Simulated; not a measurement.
# Ba2C (model cell, started as antifluorite): phonon inputs changed, part 2 of 2

Aim: a phonon run on Ba2C (model cell, started as antifluorite) at the usual settings, then tests of other inputs against it.

DFT PBEsol, scalar-relativistic, plane waves, norm-conserving pseudopotentials.

So far. Step 2 (Linear response at the zone centre): Before it was imposed, the acoustic sum rule was missed by 2.1e-5 eV/Å². Small misses are needed for a sound result but don't prove that mesh and cutoff are converged. The lowest optical mode is real, 68.9 cm⁻¹.

The structure was built from a prototype and need not be the compound's stable phase.

## 4. Test: Gaussian smearing 0.3 eV

The change under test: Gaussian smearing 0.3 eV. Smearing changes how the states near the Fermi level or the gap screen a displacement. Against the base run the input also has a 2×2×2 q mesh.

input.yaml

```yaml
crystal:
  lattice:
    - [0.0, 3.4384504321, 3.4384504321]
    - [3.4384504321, 0.0, 3.4384504321]
    - [3.4384504321, 3.4384504321, 0.0]
  atoms:
    - { symbol: C, position: [0.0, 0.0, 0.0] }
    - { symbol: Ba, position: [0.25, 0.25, 0.25] }
    - { symbol: Ba, position: [0.75, 0.75, 0.75] }
kpoints:
  mp_grid: { grid: [12, 12, 12] }
hamiltonian:
  xc: pbesol
  pseudopotentials: { kind: nc }
scf:
  occupations: { method: gaussian, width: 0.3 }
output:
  eigenvalues: true
phonons:
  method: dfpt
  qmesh: [2, 2, 2]
  temperatures: { t_max: 1000, t_step: 50 }
  qpath:
    path:
      - [[0.0, 0.0, 0.0], [0.5, 0.0, 0.5], [0.625, 0.25, 0.625]]
      - [[0.375, 0.375, 0.75], [0.0, 0.0, 0.0], [0.5, 0.5, 0.5], [0.5, 0.25, 0.75], [0.5, 0.0, 0.5]]
    npoints: 10
```

On the command line:

```sh
dft run input.yaml --threads 4 --pin off --max-ram 7168MiB --backend cpu --events-out ev --progress --plain --runs-dir out
```

Numbers of over 12 decimals in the logs are rounded to 6 here.

The program printed:

```text
[...]
Crystal: 3 atoms, lattice volume = 81.305 Å³
Basis set: ecut = 1115.666836 eV, 6855 PW (Γ), exchange–correlation on 108×108×108 points (8 copies of the dense FFT grid, shifted against one another)
Bands: 16, of which v1, the nominal top of the filled ones, is band 12 counted from 1 (11 counted from 0)
Symmetry: 48 space group operations
k-points: 72 of 1728
[...]
SCF iter   1: F=—  HF=-1685.950395 eV  |F-HF|=—  |Δ(HF+E_count)|=         —  Δρ=2.87e-2  dr2=1.94e0  ethr=3.10e-3  ⟨swp⟩=10.7  Hψ=9309  notcnv=0
[...]
SCF iter  11: F=-1685.598514 eV  HF=-1685.598514 eV  |F-HF|=1.59e-12  |Δ(HF+E_count)|=  2.44e-10  Δρ=8.36e-8  dr2=4.25e-12  ethr=1.00e-12  ⟨swp⟩=12.2  Hψ=10858  notcnv=0
SCF 1 converged in 11 iterations: F = -1685.598514 eV  dr2 = 4.25e-12
[...]
SCF iter   1: F=—  HF=-1685.598527 eV  |F-HF|=—  |Δ(HF+E_count)|=         —  Δρ=1.16e-6  dr2=1.40e-9  ethr=4.94e-7  ⟨swp⟩=6.1  Hψ=14918  notcnv=0
eigensolver tolerance schedule: the retry pair's looser diagonalisation over-reported the residual by 84864.53 of it (diagonalisation noise at an unbounded share of the residual, at the tolerance the schedule requests for it); recorded, not acted on — ethr = c·dr2/N_el stays at c = 1.0e-1
[...]
SCF iter   2: F=—  HF=-1685.598514 eV  |F-HF|=—  |Δ(HF+E_count)|=   1.27e-5  Δρ=1.05e-6  dr2=1.54e-9  ethr=5.82e-12  ⟨swp⟩=5.7  Hψ=4102  notcnv=0
[...]
SCF iter   5: F=-1685.598514 eV  HF=-1685.598514 eV  |F-HF|=2.27e-13  |Δ(HF+E_count)|=  1.43e-11  Δρ=3.61e-8  dr2=1.31e-12  ethr=1.00e-12  ⟨swp⟩=4.2  Hψ=4509  notcnv=0
SCF 2 converged in 5 iterations: F = -1685.598514 eV  dr2 = 1.31e-12
phonons: the bands overlap, so this run is a metal and interpolates without the dipole-dipole term. If the crystal is really an insulator or semiconductor, its LO-TO splitting is missing
NSCF: frozen V_eff on 72 k-points
WARN: eigensolver did not converge in 16 slots of this pass, the one above among them; of largest residual over every band (k=54): 1 band(s) unlocked (lowest unlocked band 15, counted from 0; max residual 3.56e-3 eV among the unlocked bands, 3.56e-3 eV over every band); of lowest unlocked band (k=1): band 15
[...]
SCF converged after 11 iterations
Free energy (F): -1685.598514 eV
[...]
Internal energy: -1685.547633 eV  (E = F + TS)
E sigma→0 (E₀):  -1685.573073 eV
Entropy (-TS):   -0.050882 eV (-16.961 meV/atom)
Fermi energy:    10.242272 eV
[...]
--- Band table (eV; the first three rows and the last of 72) ---
  k-point 0: bands = [... 8 lower, 2.0989, 8.1510, 8.1510, 8.1510, 10.3722, 10.4244, 10.4244, 14.6931]
  k-point 1: bands = [... 8 lower, 2.1620, 8.1519, 8.2127, 8.2127, 10.5287, 10.5287, 10.6157, 14.3883]
  k-point 2: bands = [... 8 lower, 2.3185, 8.2369, 8.3917, 8.3917, 10.8318, 10.8318, 11.2233, 13.7607]
  k-point 71: bands = [... 8 lower, 2.7299, 9.3527, 9.5126, 9.5126, 11.1005, 12.3442, 12.3442, 13.3016]
--- Phonons (Γ-DFPT): 2 representative perturbations + reference (Σ response iterations 5) ---
  ASR residual: 1.292e-4 → 0.000e0 eV/Å²; symmetrization residual: 1.232e-7 eV/Å²
  ASR residual per site (eV/Å²): 1.29e-4 9.38e-5 9.38e-5
  Γ frequencies (cm⁻¹): 0.00 0.00 0.00 67.69 67.69 67.69 229.55 229.55 229.55
--- Phonons (arbitrary-q DFPT): 3 irreducible q on the 2×2×2 mesh ---
  q = [0.0000, 0.0000, 0.0000] (star 1, of the zone-centre solve; hermiticity 1.10e-7, symmetrization 9.96e-15): 0.00 0.00 0.00 67.69 67.69 67.69 229.55 229.55 229.55
  q = [0.0000, 0.0000, -0.5000] (star 4, 2 solved perturbations on 476 of 1728 k-point pairs; hermiticity 2.09e-7, symmetrization 9.56e-14): 60.20 60.20 72.43 78.14 78.14 86.85 188.81 188.81 270.58
  q = [0.0000, -0.5000, -0.5000] (star 3, 4 solved perturbations in 886 linear systems a pass and spin channel, the states on 280 of 1728 k-point pairs; hermiticity 1.49e-8, symmetrization 8.62e-14, the responses' own estimated error 2.8e-5 eV/Å²): -32.34 35.91 35.91 86.79 86.79 110.98 110.98 113.57 327.10
  sum rule: each row above includes the acoustic sum rule's correction from the zone centre's row sums; it moved no ω² by more than (1.71 cm⁻¹)²
  mesh force constants: q→R imaginary residual 6.70e-17; ASR residual 1.292e-4 → 0.000e0 eV/Å²; symmetrization residual 1.332e-15 eV/Å²
  interpolated dispersion: 62 rows × 9 modes
  density of states and harmonic sums: on the 16×16×16 q-mesh, interpolated from the force constants of a 2×2×2 supercell (no non-analytic term)
  largest difference from the sums on the solved wave vectors: F 1.80e-1 eV, S 2.35e-4 and C_V 5.54e-5 eV/K
  zero-point energy: 0.063310 eV/cell   skipped modes (ω ≤ 0): 22, of them read as no rigid motion or as one in doubt: 19 (1.062e-1 modes/cell left out, lowest -32.34 cm⁻¹)   left out of the sums: 1.19e-2 of the cell's modes: C_V's classical limit lies that fraction below 3 k_B per atom; for a crystal, a wire or a layer, F and S can be off by more, and a phonons.interpolated_qmesh denser along its periods is the remedy for the sampling
```

Wall time 7.4 min (4 threads of Arm Neoverse V2, shared host); peak memory 5.5 GiB; 29 min of CPU time.

Numbers from this step:

- sum-rule residual before enforcement: 1.29e-4 eV/Å²
- lowest frequency on the path: -32.34 cm⁻¹
- highest frequency on the path or at a solved wavevector: 327.1 cm⁻¹
- highest optical mode at the zone centre (no LO-TO term): 229.6 cm⁻¹
- lowest optical zone-centre mode: 67.69 cm⁻¹
- lowest mode on the q mesh (acoustic modes at Γ apart): -32.34 cm⁻¹

Frequencies (cm⁻¹) solved at each irreducible wavevector; negative means imaginary. Frequencies by wavevector, by row:

| q in reciprocal lattice units | star | mode 1 | mode 2 | mode 3 | mode 4 | mode 5 | mode 6 | mode 7 | mode 8 | mode 9 |
| --- | --- | --- | --- | --- | --- | --- | --- | --- | --- | --- |
| 0 0 0 | 1 | 0 | 0 | 0 | 67.7 | 67.7 | 67.7 | 229.6 | 229.6 | 229.6 |
| 0 0 -0.5 | 4 | 60.2 | 60.2 | 72.4 | 78.1 | 78.1 | 86.8 | 188.8 | 188.8 | 270.6 |
| 0 -0.5 -0.5 | 3 | -32.3 | 35.9 | 35.9 | 86.8 | 86.8 | 111 | 111 | 113.6 | 327.1 |

Patterns of degenerate modes are one choice out of their space. Modes at Γ, with each element's share of the kinetic energy:

| mode | frequency (cm⁻¹) | symmetry | C % | Ba % |
| --- | --- | --- | --- | --- |
| 1 | 0.0 | acoustic | 4 | 96 |
| 2 | 0.0 | acoustic | 4 | 96 |
| 3 | 0.0 | acoustic | 4 | 96 |
| 4 | 67.7 | T2g | 0 | 100 |
| 5 | 67.7 | T2g | 0 | 100 |
| 6 | 67.7 | T2g | 0 | 100 |
| 7 | 229.6 | T1u | 96 | 4 |
| 8 | 229.6 | T1u | 96 | 4 |
| 9 | 229.6 | T1u | 96 | 4 |

With Gaussian smearing 0.3 eV the modes at Γ move by up to 1.6 cm⁻¹.

## 5. Summary of results

* highest optical mode at the zone centre (no LO-TO term), base: 231 cm⁻¹
* lowest optical zone-centre mode, base: 68.9 cm⁻¹
* highest optical mode at the zone centre (no LO-TO term), Gaussian smearing 0.3 eV: 230 cm⁻¹
* lowest optical zone-centre mode, Gaussian smearing 0.3 eV: 67.7 cm⁻¹

**Reading.** With Fermi-Dirac smearing 1 eV the run was stopped at its time limit after 478 s, which says nothing on the setting. With Gaussian smearing 0.3 eV the modes at Γ move by up to 1.6 cm⁻¹. With no gap, or one that is small against the smearing, the frequencies hang on the k mesh and the smearing, most of all near Kohn anomalies. Spin-orbit coupling is left out, which can matter for the heavy elements here. The starting cell was built on a prototype and not taken from a measurement, so the phase need not exist. These are harmonic frequencies at zero temperature: anharmonic shifts, linewidths and thermal expansion are left out.

[Logs are printed without paths, hosts, clocks, repeated set-up lines and the standing remarks that a program may print on its own settings, such as how far it seeks lower states.]

[Hosts, paths, dates, database ids (printed as entryN), source tags and the programs' standing remarks are cut or masked in the printed files.]
